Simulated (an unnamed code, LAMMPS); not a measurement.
# A ladder of settings on glassy 76SiO2-24MgO (mol %) (94 atoms), part 3 of 3

Aim: see how far forces, energy, pressure and gap of glassy 76SiO2-24MgO (mol %) (94 atoms) move when the settings change, and what each change costs. A setting counts as converged where the r.m.s. difference of forces stays under 1 % of the r.m.s. force.

unnamed code; Kohn-Sham DFT, PBE, PAW (set soft_2), plane waves.

The cell: 26 Si, 8 Mg and 60 O. The quench rate of 50 K/ps is orders of magnitude faster than experiment. The network of bonds at the start is that of the classical potential that made the cell. Only the Γ point is sampled in the main run, in a cell whose shortest periodic width is 11 Å.

So far. Step 9 (Accuracy high): Forces differ from the reference by 0.018 meV/Å r.m.s., 0.0014 % of their size, well within a tolerance of 1 %. Step 10 (JTH PAW set (1380 eV)): Forces differ from the reference by 77 meV/Å r.m.s., 6.1 % of their size; the pressure by -1.4 GPa and the gap by -0.0051 eV. It took 48 s and 13 cycles; the reference's time can't be set against it, since the two runs asked for unlike analyses.

### 11. K-mesh 2×2×2

A denser mesh tests the sampling of the Brillouin zone.

This step: Kohn-Sham DFT, PBE, PAW (set soft_2), plane waves (unnamed code).

The input, input.yaml:

```yaml
crystal:
  lattice:
    - [10.79285, 0.0, 0.0]
    - [0.0, 10.79285, 0.0]
    - [0.0, 0.0, 10.79285]
  atoms:
    [... the 94 atom lines of step 3 ...]
kpoints:
  mp_grid: { grid: [2, 2, 2] }
hamiltonian:
  xc: pbe
scf:
  occupations: { method: fixed }
output:
  forces: true
  stress: true
  populations: true
  dos:
    method: { smearing: { sigma: 0.1 } }
    de: 0.1
    projected: { site_lists: { Mg: [Mg], O: [O], Si: [Si] } }
  eigenvalues: true
```

Started as:

```bash
$ dft run input.yaml --threads 8 --pin off --max-ram 15872MiB --backend cpu --events-out ev --progress --plain --runs-dir out
```

Numbers of over 12 decimals in the logs are rounded to 6 here.

What it wrote:

```text
[...]
Crystal: 94 atoms, lattice volume = 1257.212 Å³
Basis set: ecut = 420 eV, 24573 PW (Γ), exchange–correlation on 150×150×150 points (8 copies of the dense FFT grid, shifted against one another)
Bands: 366, of which v1, the nominal top of the filled ones, is band 272 counted from 1 (271 counted from 0)
Symmetry: 1 space group operations
[...]
k-points: 8
[...]
SCF iter   1: F=—  HF=-66061.570547 eV  |F-HF|=—  |Δ(HF+E_count)|=         —  Δρ=2.27e-3  dr2=1.06e-1  ethr=1.77e-3  ⟨swp⟩=4.0  Hψ=11218  notcnv=0  defer=727
[...]
SCF iter   8: F=—  HF=-66061.558671 eV  |F-HF|=—  |Δ(HF+E_count)|=   2.26e-6  Δρ=6.74e-6  dr2=5.15e-7  ethr=4.82e-10  ⟨swp⟩=2.0  Hψ=4021  notcnv=0  defer=707
SCF iter   9: F=-66061.558671 eV  HF=-66061.558671 eV  |F-HF|=2.78e-8  |Δ(HF+E_count)|=   1.86e-7  Δρ=2.48e-6  dr2=7.54e-8  ethr=1.84e-11  ⟨swp⟩=16.1  Hψ=20080  notcnv=0
SCF 1 converged in 9 iterations: F = -66061.558671 eV  dr2 = 7.54e-8
[...]
SCF converged after 9 iterations
Free energy (F): -66061.558671 eV
[...]
Internal energy: -66061.558671 eV  (E = F + TS)
E sigma→0 (E₀):  -66061.558671 eV
Fermi energy:    4.516934 eV
[...]
Σ components = -66061.558671   (vs F -66061.558671, Δ=0.00e0)
--- Forces (eV/Å), atoms counted from 1 ---
  atom   1  Si    -1.61970579     0.50734585    -0.88014164
  atom   2  Si    -1.02122860    -2.39140480    -1.03539479
  atom   3  Si    -2.08139360     0.39646696    -0.01966239
  atom   4  Si    -0.26244771    -2.19337018    -1.59540250
[...]
atom  94  O     -1.82565253     1.45738475    -2.43020531
  max |Σ_I F_I| component: 2.15e-4 eV/Å
--- Stress (GPa, compression-positive) ---
        0.154143       0.810511       1.285923
        0.810513       2.958601      -0.743549
        1.285920      -0.743551       7.198114
  P = ⅓ Tr σ = 3.4370 GPa (34.370 kbar)
--- Band table (eV; the first three rows and the last of 8) ---
[...]
--- Löwdin populations: 94 sites ---
  site symbol       q [e]
     0     Si      2.2249
     1     Si      2.2119
     2     Si      2.2300
[...]
93      O      6.9975
  spilling = 0.012151 (of n_electrons = 544.000000)
```

Run time: 60 s. Hardware: 8 threads of Intel Xeon 6975P-C (Granite Rapids), shared host; peak memory 12 GiB.

The program notes that it cut back its work space to fit the memory limit.

Forces differ from the reference by 3.9 meV/Å r.m.s., 0.31 % of their size, within a tolerance of 1 %; the energy by -1.0 meV/atom and the gap by +0.0086 eV. It took 60 s and 9 cycles; the reference's time can't be set against it, since the two runs asked for unlike analyses.

### 12. Another setting: scf.occupations.method = "cold" and scf.occupations.width = 0.01

Changed here: scf.occupations.method = "cold" and scf.occupations.width = 0.01.

input.yaml, the sections that differ from step 11:

```yaml
kpoints:
  mp_grid: { grid: [1, 1, 1] }
scf:
  occupations: { method: cold, width: 0.01 }
output:
  forces: true
  stress: true
  populations: true
  dos:
    method: { smearing: { sigma: 0.15 } }
    de: 0.1
    projected: { site_lists: { Mg: [Mg], O: [O], Si: [Si] } }
  eigenvalues: true
# crystal, hamiltonian: as in step 11
```

What it wrote:

```text
[...]
Crystal: 94 atoms, lattice volume = 1257.212 Å³
Basis set: ecut = 420 eV, 24573 PW (Γ), exchange–correlation on 150×150×150 points (8 copies of the dense FFT grid, shifted against one another)
Bands: 366, of which v1, the nominal top of the filled ones, is band 272 counted from 1 (271 counted from 0)
Symmetry: 1 space group operations
[...]
k-points: 1
[...]
SCF iter   1: F=—  HF=-66061.458408 eV  |F-HF|=—  |Δ(HF+E_count)|=         —  Δρ=2.29e-3  dr2=1.07e-1  ethr=1.77e-3  ⟨swp⟩=6.0  Hψ=1597  notcnv=0  defer=44
[...]
SCF iter   8: F=—  HF=-66061.462350 eV  |F-HF|=—  |Δ(HF+E_count)|=   2.85e-6  S|Δr|=    0.00e0  Δρ=8.68e-6  dr2=8.14e-7  ethr=5.72e-10  ⟨swp⟩=2.0  Hψ=477  notcnv=0  defer=89
SCF iter   9: F=-66061.462350 eV  HF=-66061.462350 eV  |F-HF|=2.07e-8  |Δ(HF+E_count)|=   1.84e-7  S|Δr|=    0.00e0  Δρ=2.76e-6  dr2=9.05e-8  ethr=1.84e-11  ⟨swp⟩=14.0  Hψ=2441  notcnv=0
SCF 1 converged in 9 iterations: F = -66061.462350 eV  dr2 = 9.05e-8
[...]
SCF converged after 9 iterations
[...]
Free energy (F): -66061.462350 eV
[...]
Internal energy: -66061.462350 eV  (E = F + TS)
E sigma→0 (E₀):  -66061.462350 eV
Fermi energy:    5.662816 eV
Step filling:    the computed levels leave a gap of 2.2591 eV = 225.9 smearing widths at the electron count; against every level under it full and every level over it empty, smearing changes F+E_penalty+E_count by +0.00e0 meV and its σ→0 estimate by +0.00e0 meV
[...]
Σ components = -66061.462350   (vs F -66061.462350, Δ=0.00e0)
--- Forces (eV/Å), atoms counted from 1 ---
  atom   1  Si    -1.61539390     0.50531775    -0.88055041
  atom   2  Si    -1.02295906    -2.39345758    -1.03747381
  atom   3  Si    -2.08570875     0.39978518    -0.01672311
  atom   4  Si    -0.27002766    -2.20152935    -1.59956714
[...]
atom  94  O     -1.82858836     1.45356783    -2.42677161
  max |Σ_I F_I| component: 2.16e-4 eV/Å
--- Stress (GPa, compression-positive) ---
        0.142865       0.813765       1.283430
        0.813767       2.942551      -0.747450
        1.283427      -0.747452       7.184932
  P = ⅓ Tr σ = 3.4234 GPa (34.234 kbar)
--- Band table (eV) ---
[...]
--- Löwdin populations: 94 sites ---
  site symbol       q [e]
     0     Si      2.2248
     1     Si      2.2120
     2     Si      2.2297
[...]
93      O      6.9980
  spilling = 0.012155 (of n_electrons = 544.000000)
```

Wall time 7.6 s (8 threads); peak memory 1.6 GiB; 49 s of CPU time.

Forces differ from the reference by 0.006 meV/Å r.m.s., 5.0e-4 % of their size, well within a tolerance of 1 %.

### 13. All settings compared

Each row is set against the plane-wave reference (Kohn-Sham DFT, PBE, PAW (set soft_2), plane waves; r.m.s. force component 1.27 eV/Å). Energies are set beside the reference only for runs with its functional, potentials and electron count. The program adds a Pulay correction for the finite basis to its stress, so pressure follows the cutoff otherwise than in a code without one. Times are for 8 threads of Intel Xeon 6975P-C (Granite Rapids), shared host. The reference's time includes grids, which some other runs skip.

| run | Δ force, r.m.s. (meV/Å) | share of r.m.s. force (%) | Δ energy (meV/atom) | Δ pressure (GPa) | Δ gap (eV) | cycles | time | host memory (GiB) |
| --- | --- | --- | --- | --- | --- | --- | --- | --- |
| reference | - | - | - | - | - | 9 | 7.8 s | 1.6 |
| cutoff 600 eV | 0.5 | 0.0395 | -3.71 | 0.01 | 8.0e-4 | 9 | 10 s | 2.6 |
| functional PBEsol | 55.7 | 4.40 | - | -2.67 | -0.0617 | 10 | 7.9 s | 1.6 |
| support functions low | 0.614 | 0.0486 | -4.82 | 0.0083 | -3.0e-4 | 13 | 61 s | 2.8 |
| cutoff 300 eV | 18.3 | 1.44 | 297 | 0.0398 | -0.0338 | 10 | 4.7 s | 1.2 |
| functional RPBE | 60.8 | 4.81 | - | 3.15 | 0.153 | 9 | 7.6 s | 1.6 |
| accuracy high | 0.018 | 0.0014 | 0 | 0 | 0 | 12 | 9.4 s | 1.8 |
| JTH PAW set (1380 eV) | 76.6 | 6.06 | - | -1.39 | -0.0051 | 13 | 48 s | 9.6 |
| k-mesh 2×2×2 | 3.87 | 0.306 | -1.02 | 0.0135 | 0.0086 | 9 | 60 s | 12 |
| scf.occupations.method = "cold" and scf.occupations.width = 0.01 | 0.006 | 5.0e-4 | 0 | 0 | 0 | 9 | 7.6 s | 1.6 |

### 14. The reference in detail

The comparisons rest on this run, so its electronic structure is set out here.

Neighbours are counted within 2.08 Å (O-Si), 2.52 Å (O-Mg).

Length of the force by element and coordination:

| element | coordination | atoms | mean length of the force (eV/Å) | spread | least | most |
| --- | --- | --- | --- | --- | --- | --- |
| Mg | all | 8 | 0.988 | 0.219 | 0.598 | 1.33 |
| Mg | 3 | 3 | 1.05 | 0.197 | 0.873 | 1.33 |
| Mg | 4 | 5 | 0.951 | 0.224 | 0.598 | 1.30 |
| O | all | 60 | 1.70 | 0.912 | 0.282 | 4.04 |
| O | 2 | 47 | 1.69 | 0.915 | 0.282 | 4.02 |
| O | 3 | 13 | 1.71 | 0.899 | 0.525 | 4.04 |
| Si | all | 26 | 2.68 | 1.13 | 0.781 | 5.97 |

Löwdin charges by element and coordination (they lack the spilled electrons, 0.070 e an atom on average):

| element | coordination | atoms | mean charge (e) | spread | least | most |
| --- | --- | --- | --- | --- | --- | --- |
| Mg | all | 8 | 1.64 | 0.019 | 1.61 | 1.67 |
| Mg | 3 | 3 | 1.65 | 0.0125 | 1.64 | 1.67 |
| Mg | 4 | 5 | 1.63 | 0.0155 | 1.61 | 1.65 |
| O | all | 60 | -0.868 | 0.107 | -1.08 | -0.767 |
| O | 2 | 47 | -0.840 | 0.0881 | -1.04 | -0.767 |
| O | 3 | 13 | -0.969 | 0.108 | -1.08 | -0.838 |
| Si | all | 26 | 1.75 | 0.0378 | 1.64 | 1.81 |

Density of states as counts of states in windows of 1 eV (from the Fermi level), total and the larger projections:

| from (eV) | to (eV) | total | O p | Si p | O s |
| --- | --- | --- | --- | --- | --- |
| -18 | -17 | 14.1 | 0.2 | 1.7 | 11.3 |
| -17 | -16 | 4.9 | 0.1 | 0.6 | 4.0 |
| -16 | -15 | 0.1 | 0.0 | 0.0 | 0.1 |
| -15 | -12 | 0.0 | 0.0 | 0.0 | 0.0 |
| -12 | -11 | 7.2 | 4.9 | 0.3 | 0.3 |
| -11 | -10 | 8.9 | 6.0 | 0.5 | 0.4 |
| -10 | -9 | 16.4 | 11.6 | 1.6 | 0.7 |
| -9 | -8 | 20.2 | 15.1 | 3.1 | 0.5 |
| -8 | -7 | 27.1 | 20.9 | 4.9 | 0.4 |
| -7 | -6 | 27.6 | 22.2 | 3.5 | 0.7 |
| -6 | -5 | 40.0 | 33.9 | 3.0 | 1.4 |
| -5 | -4 | 59.6 | 53.5 | 3.0 | 1.3 |
| -4 | -3 | 63.0 | 58.9 | 1.9 | 0.8 |
| -3 | -2 | 48.6 | 46.3 | 1.0 | 0.4 |
| -2 | -1 | 32.9 | 31.3 | 0.7 | 0.2 |
| -1 | 0 | 7.0 | 6.7 | 0.1 | 0.0 |
| 0 | 1 | 1.5 | 1.4 | 0.0 | 0.0 |
| 1 | 2 | 0.0 | 0.0 | 0.0 | 0.0 |
| 2 | 3 | 2.0 | 0.1 | 0.1 | 0.4 |
| 3 | 4 | 4.3 | 0.4 | 0.5 | 0.6 |
| 4 | 5 | 13.1 | 1.2 | 2.7 | 1.8 |

The curve was stored every 0.10 eV, coarse against its broadening of 0.08 eV, so these counts are rough.

With fixed occupations the program's Fermi level is the highest filled level; weight inside the gap is the broadening of levels at its edges.

Between -26 and -18 eV lie 101 more states.

The stored curve holds about 480 of the 544 electrons; the rest, give or take the few that broadening carries across the Fermi level, lie in deeper levels below its range.

The levels nearest the highest filled one (over half full), pooled over k-points and spins:

| level less the highest filled one (eV) | occupation |
| --- | --- |
| -1.15 | 2 |
| -1.09 | 2 |
| -0.860 | 2 |
| -0.800 | 2 |
| -0.685 | 2 |
| 0 | 2 |
| 2.26 | 0 |
| 3.37 | 0 |
| 3.91 | 0 |
| 3.99 | 0 |
| 4.13 | 0 |
| 4.36 | 0 |

Valence density in the bc plane at fractional x = 0.530, with atoms of Si and Mg and O within 0.2 Å of it. It is the smooth field of the valence electrons, not physical close to the nuclei.

Values in units of 1e0 e/Å³, 13 rows by 16 columns, each cell a mean:
```
2.8 6.0 0.3 0.6 0.3 0.1 0.0 0.1 0.1 0.9 4.3 1.8 0.1 0.0 0.0 0.1
0.3 0.2 0.1 0.1 0.3 0.2 0.0 0.0 0.1 0.5 2.3 1.0 0.1 0.0 0.1 0.2
0.1 0.0 0.1 1.2 4.8 1.4 0.1 0.1 0.2 0.2 0.4 0.3 0.1 0.0 0.0 0.1
0.0 0.0 0.0 0.6 2.4 0.8 0.1 0.1 0.1 0.2 2.0 3.2 0.5 0.0 0.0 0.0
0.1 0.1 0.0 0.0 0.1 0.1 0.0 0.0 0.0 0.1 1.5 2.7 0.5 0.1 0.1 0.1
0.7 0.3 0.1 0.1 0.1 0.0 0.0 0.0 0.0 0.1 0.1 0.2 0.2 0.1 0.1 0.3
0.5 0.3 0.6 1.8 0.7 0.1 0.0 0.1 0.3 7.4 2.7 0.3 1.0 0.6 0.1 0.2
0.5 0.4 0.8 2.1 0.8 0.1 0.1 0.1 0.3 6.4 2.3 0.2 0.9 0.5 0.1 0.2
4.4 1.1 0.2 0.1 0.1 0.1 0.0 0.0 0.0 0.0 0.0 0.0 0.1 0.1 0.1 1.5
2.1 0.5 0.0 0.0 0.2 0.3 0.1 0.0 0.0 0.0 0.0 0.0 0.0 0.0 0.1 0.8
0.1 0.0 0.0 0.1 0.3 0.3 0.3 0.4 0.3 0.1 0.2 0.2 0.1 0.0 0.0 0.1
0.0 0.0 0.2 0.9 0.8 0.2 0.9 4.4 2.8 0.4 0.2 0.3 0.1 0.0 0.0 0.0
0.2 0.5 0.6 3.6 2.1 0.3 0.4 1.7 1.2 0.4 0.6 0.3 0.1 0.0 0.0 0.0
```
Columns run along b (10.8 Å), rows up along c (10.8 Å). Atoms in or near the plane, at fractional coordinates: Si at (0.34, 0.12), Si at (0.63, 0.08), Mg at (0.60, 0.45), O at (0.02, 0.32), O at (0.48, 0.09), O at (0.27, 0.78), O at (0.66, 0.93), O at (0.69, 0.69).

Electrostatic potential energy in the bc plane at fractional x = 0.530, with atoms of Si and Mg and O within 0.2 Å of it. With pseudopotentials it is smooth inside the atoms' cores, unlike the true potential.

Ten even steps from '0' (-44 eV) to '9' (11 eV), each cell a mean:
```
500378889999999998622799999998
621479999999999999400599999998
876789999999999999633799999999
988899987899999998767899999999
999999831289999997656899999999
999999720179999998777799999999
999999975689999999862269999999
999999999999999999950048988999
999999999999999999985578878899
999999999999999999999998778899
889999999999999988888998888999
988888899999999874358898889999
864465348999999840016886689999
852255348999999851027886799999
765568889999999876568899999998
126889999999999988888999999984
016999999999999999999999999983
568999999999999999999999988887
999999998878899999999999988888
999999986313789998778899988888
999999983000453575325789998889
999999764001420142001689999999
888896224546742362001689999998
754686226888998886435899999998
```
Columns run along b (10.8 Å; values clipped at the 3rd and 97th percentile), rows up along c (10.8 Å). Atoms in or near the plane, at fractional coordinates: Si at (0.34, 0.12), Si at (0.63, 0.08), Mg at (0.60, 0.45), O at (0.02, 0.32), O at (0.48, 0.09), O at (0.27, 0.78), O at (0.66, 0.93), O at (0.69, 0.69).

Mean Löwdin charges: Mg +1.64, O -0.87, Si +1.75 e (they miss 1.2 % of the electrons, so they add up to more than the cell's charge).

### 15. Structure statistics

These statistics describe the geometry on which the runs were made.

Density 2.49 g/cm³, 13.37 Å³ an atom.

Pair distribution functions g(r), in bins of 0.2 Å:

| r (Å) | total | O-O | O-Si | O-Mg | Si-Si | Si-Mg | Mg-Mg |
| --- | --- | --- | --- | --- | --- | --- | --- |
| 1.50 | 1.67 | 0.00 | 4.71 | 0.00 | 0.00 | 0.00 | 0.00 |
| 1.70 | 2.83 | 0.00 | 7.99 | 0.00 | 0.00 | 0.00 | 0.00 |
| 1.90 | 0.31 | 0.00 | 0.00 | 2.81 | 0.00 | 0.00 | 0.00 |
| 2.10 | 0.42 | 0.00 | 0.00 | 3.87 | 0.00 | 0.00 | 0.00 |
| 2.30 | 0.07 | 0.00 | 0.00 | 0.60 | 0.00 | 0.00 | 0.00 |
| 2.50 | 1.00 | 2.45 | 0.00 | 0.00 | 0.00 | 0.00 | 0.00 |
| 2.70 | 1.42 | 3.37 | 0.00 | 0.29 | 0.00 | 0.34 | 0.00 |
| 2.90 | 0.65 | 1.13 | 0.07 | 0.26 | 1.22 | 0.56 | 1.76 |
| 3.10 | 0.89 | 0.57 | 0.27 | 0.55 | 4.29 | 2.97 | 4.86 |
| 3.30 | 0.79 | 0.56 | 0.65 | 1.14 | 1.26 | 2.19 | 1.50 |
| 3.50 | 0.83 | 0.84 | 0.89 | 0.69 | 0.00 | 1.77 | 2.59 |
| 3.70 | 1.14 | 0.90 | 1.75 | 1.14 | 0.21 | 0.35 | 0.00 |
| 3.90 | 1.21 | 0.71 | 1.88 | 1.52 | 0.49 | 1.25 | 0.00 |
| 4.10 | 1.20 | 0.73 | 1.86 | 1.35 | 0.79 | 0.57 | 0.90 |
| 4.30 | 1.16 | 0.82 | 1.42 | 1.57 | 1.28 | 0.92 | 0.83 |
| 4.50 | 1.06 | 1.00 | 0.87 | 1.44 | 1.69 | 1.19 | 0.74 |
| 4.70 | 1.03 | 1.23 | 0.79 | 1.09 | 0.94 | 1.08 | 1.46 |
| 4.90 | 1.05 | 1.33 | 0.61 | 1.18 | 1.36 | 1.11 | 0.67 |
| 5.10 | 1.01 | 1.27 | 0.76 | 0.56 | 1.32 | 1.20 | 1.20 |
| 5.30 | 0.98 | 1.12 | 0.93 | 0.74 | 1.10 | 0.67 | 0.55 |

Bonds by pair of elements; cutoffs follow the first minimum of g(r), held within bounds set by covalent radii, and pairs that aren't listed don't count as bonded:

| pair A-B | cutoff (Å) | bonds | mean length (Å) | spread (Å) | shortest (Å) | B about A | A about B |
| --- | --- | --- | --- | --- | --- | --- | --- |
| O-Si | 2.08 | 104 | 1.62 | 0.047 | 1.52 | 1.73 | 4 |
| O-Mg | 2.52 | 29 | 2.05 | 0.113 | 1.86 | 0.483 | 3.62 |

How many atoms have how many bonded neighbours:

| element | mean | 2 | 3 | 4 |
| --- | --- | --- | --- | --- |
| Mg | 3.62 | 0 | 3 | 5 |
| O | 2.22 | 47 | 13 | 0 |
| Si | 4 | 0 | 0 | 26 |

Bond angles (no mean is given where the spread exceeds 20°):

| angle | count | mean (°) | spread (°) |
| --- | --- | --- | --- |
| O-Si-O | 156 | 109 | 6.4 |
| Si-O-Si | 44 | 150 | 14.9 |
| O-Mg-O | 39 | 111 | 19 |
| Mg-O-Si | 35 | 126 | 19.3 |
| Mg-O-Mg | 7 | 104 | 9.7 |

Oxygen atoms by the number of network formers (Si, P, Ge, B, Al, As, Ga) bound to them:

| network formers bound to O | O atoms | per cent |
| --- | --- | --- |
| 0 | 0 | 0 |
| 1 | 16 | 26.7 |
| 2 | 44 | 73.3 |

Network units: each former by its oxygen neighbours and how many of them bridge to another former:

| former | O neighbours | bridging O | atoms |
| --- | --- | --- | --- |
| Si | 4 | 1 | 1 |
| Si | 4 | 3 | 13 |
| Si | 4 | 4 | 12 |

Bond length by coordination (bonds to H left out):

| element | coordination | atoms | mean bond length (Å) |
| --- | --- | --- | --- |
| Mg | 3 | 3 | 2 |
| Mg | 4 | 5 | 2.07 |
| O | 2 | 47 | 1.65 |
| O | 3 | 13 | 1.87 |

Rings of the network by King's shortest-path rule, up to 12 atoms, one path for each pair of neighbours; H, halogens, alkali and alkaline-earth atoms are left out, and the last column divides by all other atoms, bonded or not:

| ring size (atoms) | rings | per network atom |
| --- | --- | --- |
| 8 | 4 | 0.047 |
| 10 | 4 | 0.047 |
| 12 | 8 | 0.093 |

First main peaks of g(r), for some of the pairs, lie near 2.6 Å (O-O), 1.6 Å (O-Si), 2.0 Å (O-Mg), 3.1 Å (Si-Si), 3.1 Å (Si-Mg) and 3.1 Å (Mg-Mg). With the cutoffs above, 62 % of Mg atoms have 4, 78 % of O atoms have 2 and all Si atoms have 4 bonded neighbours. The O-Si-O angle averages 109° with a spread of 6°. 73 % of the oxygens bridge two formers (Si) and 27 % are non-bridging. The commonest Si unit has 4 oxygens, 3 of them shared with other formers (13 of 26 atoms). Rings of 12 atoms are the most common (50 % of those counted); sizes run from 8 to 12, where the search stops.

A closer look about O93, which has 3 bonded neighbours where the commonest count for O is 2: 13 atoms, nearest first, numbered in the order of the input, with positions taken from that point.

| atom | x | y | z | distance (Å) | bonds | Löwdin charge (e) | Fx | Fy | Fz (eV/Å) |
| --- | --- | --- | --- | --- | --- | --- | --- | --- | --- |
| O93 | 0.00 | 0.00 | 0.00 | 0.00 | 3 | -1.08 | 0.63 | 0.08 | 0.52 |
| Si17 | -1.43 | -0.66 | 0.34 | 1.61 | 4 | 1.76 | 0.45 | -0.63 | -1.12 |
| Mg33 | 1.17 | 0.26 | -1.43 | 1.86 | 4 | 1.65 | -0.60 | -0.04 | -0.04 |
| Mg27 | 1.13 | 0.64 | 1.59 | 2.06 | 4 | 1.61 | -1.23 | 0.37 | -0.19 |
| O44 | -1.17 | -2.20 | -0.18 | 2.50 | 2 | -0.81 | -1.08 | 1.25 | 0.95 |
| O54 | -1.66 | -0.46 | 1.90 | 2.56 | 2 | -0.80 | 0.19 | -0.31 | 0.16 |
| O60 | 0.98 | 2.49 | 0.64 | 2.75 | 3 | -1.06 | 1.54 | -1.24 | -0.39 |
| O88 | -2.74 | -0.08 | -0.41 | 2.78 | 2 | -0.78 | -1.47 | 0.47 | -0.53 |
| O45 | 0.22 | 1.71 | -2.60 | 3.12 | 3 | -0.86 | 0.55 | -1.49 | -0.33 |
| O78 | -1.79 | 2.69 | -0.01 | 3.24 | 2 | -1.02 | -0.96 | -0.42 | -1.35 |
| O56 | 3.03 | 0.44 | -1.12 | 3.26 | 3 | -1.08 | 0.66 | -0.18 | 0.31 |
| O52 | 0.49 | -0.80 | -3.13 | 3.27 | 3 | -0.84 | 1.52 | 0.08 | 0.93 |
| O82 | 2.28 | -0.95 | 2.18 | 3.29 | 3 | -1.07 | 1.81 | 3.36 | -1.32 |

The column of bonds counts only the pairs O-Si within 2.08 Å, O-Mg within 2.52 Å; other neighbours, such as metal atoms beside each other in a compound, aren't counted, and periodic images can show an atom twice.

### 16. Results

* free energy per atom: -702.7815 eV/atom
* pressure: 3.423 GPa
* r.m.s. force component: 1.265 eV/Å
* gap (highest filled to lowest empty level): 2.259 eV
* wall time of the 10 DFT runs: 3.7 min

Tightening the reference moves its forces by 0.040 % with a cutoff of 600 eV, 0.31 % with the k-mesh 2×2×2 and 0.0014 % with the preset high at the same cutoff, within the tolerance. Of the other numerical variants, scf.occupations.method = "cold" and scf.occupations.width = 0.01 (5.0e-4 %) and support functions low (0.049 %) stay within 1 % of the reference; cutoff 300 eV (1.4 %) lies over 1 %. Among the changes of functional, dispersion, potentials or spin set against this reference, JTH PAW set (1380 eV) moves the forces most, by 77 meV/Å r.m.s. (6.1 %). At 94 atoms the run with support functions low takes roughly 7.9 times the time of plane waves (whose run also made extra analyses, so the like-for-like ratio is larger), in 13 SCF cycles against 9. Differences between support functions and plane waves include what basis error the plane-wave run still has.

Between filled and empty levels lie 2.26 eV (at Γ alone); a semilocal functional tends to put such gaps too low. In a disordered cell it changes from sample to sample, and tail or defect levels can set it. With the cutoffs above, 62 % of Mg atoms have 4, 78 % of O atoms have 2 and all Si atoms have 4 bonded neighbours. 73 % of the oxygens bridge two formers (Si) and 27 % are non-bridging.

What to keep in mind: The force components of 1.3 eV/Å r.m.s. reflect the temperature of the frame as well as the gap between the generating potential and DFT. The stress is far from hydrostatic: its diagonal is 0.1, 2.9, 7.2 GPa, compression counted positive. The pressure of 3.4 GPa is that of one thermal frame, in which the classical model's bond lengths enter as well as the volume, without the kinetic term.

[Logs are printed without paths, hosts, clocks, repeated set-up lines and the standing remarks that a program may print on its own settings, such as how far it seeks lower states.]

[Hosts, paths, dates, database ids (printed as entryN), source tags and the programs' standing remarks are cut or masked in the printed files.]
